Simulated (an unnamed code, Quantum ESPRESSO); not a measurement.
# Ballistic conductance of 12 atomic-chain junctions in two codes

Do pwcond's layer matching and a second code's give the same conductance at the Fermi level?

Set-up. Quantum ESPRESSO 7.5 (pw.x, pwcond.x; lead and junction from one periodic cell, ewind 4 Ry, epsproj 1e-5, nz1 7) and the unnamed code (PAW) on the same atoms. Geometries are as built. G counts both spins, in G₀ = 2e²/h = 77.48 µS.

What came out:

```tsv
junction	level of pw.x	lead channels per spin	pwcond (G₀)	unnamed code (G₀)	ratio	resistance (kΩ)
Ga chain with one atom pushed 1.0 Å aside at constant bond length	PBEsol, GBRV ultrasoft	3.00	2.42	2.45	0.99	5.33
Rh chain with one Si atom in line ‡	PBE, GBRV ultrasoft	6.00	2.41	2.22	1.09	5.35
Ga chain with one Si atom in line	PBE, GBRV ultrasoft	3.00	2.38	2.3	1.04	5.42
Ti chain with one S atom in line ‡	PBEsol, GBRV ultrasoft	6.00	2.38	2.2	1.08	5.43
C2 in line between two Rh chains	PBE, GBRV ultrasoft	4.00	2.33	2.33	1.00	5.54
Pt chain with one P atom in line	PBE, GBRV ultrasoft	4.00	2.33	2.3	1.01	5.55
C2 in line between two Pt chains	PBE, GBRV ultrasoft	4.00	2.33	2.27	1.02	5.55
C2 chain between two Pt chains	PBE, GBRV ultrasoft	4.00	2.32	2.27	1.02	5.56
C2 chain between two Rh chains	PBE, GBRV ultrasoft	4.00	2.32	2.32	1.00	5.57
Pb chain with one Pt atom in line	PBE, GBRV ultrasoft	3.00	2.28	2.2	1.03	5.67
Sn chain with one S atom in line	PBE, GBRV ultrasoft	3.00	2.27	2.31	0.98	5.68
Fe chain with one atom pushed 1.0 Å aside at constant bond length †	PBEsol, GBRV ultrasoft	-	2.19	2.27	0.97	5.89
```

What this shows: The conductance spans 2.19 to 2.42 G₀. The codes agree within 5 % on 10 and within 15 % on 12 of 12 junctions; the widest gap is a ratio of 1.09 (Rh chain with one Si atom in line ‡). By hand, for the first row: R = 12.906 kΩ / 2.42 = 5.33 kΩ.

**Limits.** ‡ marks rows that fail one of these tests: mean channel counts within 15 %, counts alike on 88 % of the mesh's weight, T within a factor of two, a step under 100 meV across the lead's period. They stay in the counts above, and unmarked rows can lie close to these limits. † keeps a magnetic moment. Rows without a moment ran or ended unpolarised, and spin-orbit coupling is left out; chains of 4d and 5d metals may be magnetic. Leads are short and chains strain pwcond's reduced basis. Rows were grouped by the size of G.

Wall times in the study that this comes from, which may hold more runs than are used here, on shared hosts:

| program | run | level | formula | atoms | k-mesh | cutoff | hardware | runs | wall time |
| --- | --- | --- | --- | --- | --- | --- | --- | --- | --- |
| unnamed code | SCF and transmission | PBEsol | Ga; Ti14S | 11 to 15 | 1×1×4 | 420 eV | 4 threads of Arm Neoverse V2 | 2 | 39 to 84 s each |
| unnamed code | SCF and transmission | PBE | various | 11 to 16 | 1×1×4 | 420 eV | 4 threads of Arm Neoverse V2 | 6 | 42 to 78 s each |
| unnamed code | SCF and transmission | PBE | Ga10Si; Sn10S | 11 | 1×1×4 | 420 eV | 2 threads of Arm Neoverse V2 | 2 | 51 to 70 s each |
| unnamed code | SCF and transmission | PBE | Pt7C | 16 | 1×1×4 | 420 eV | 4 threads of Arm Neoverse V1 | 1 | 94 s |
| unnamed code | SCF and transmission | PBEsol, spin-polarised | Fe | 11 | 1×1×4 | 420 eV | 4 threads of Arm Neoverse V2 | 1 | 2.2 min |

Each time is that of one step. Some steps read the files of earlier runs, which need not all be listed here.

[Logs are printed without paths, hosts, clocks, repeated set-up lines and the standing remarks that a program may print on its own settings, such as how far it seeks lower states.]
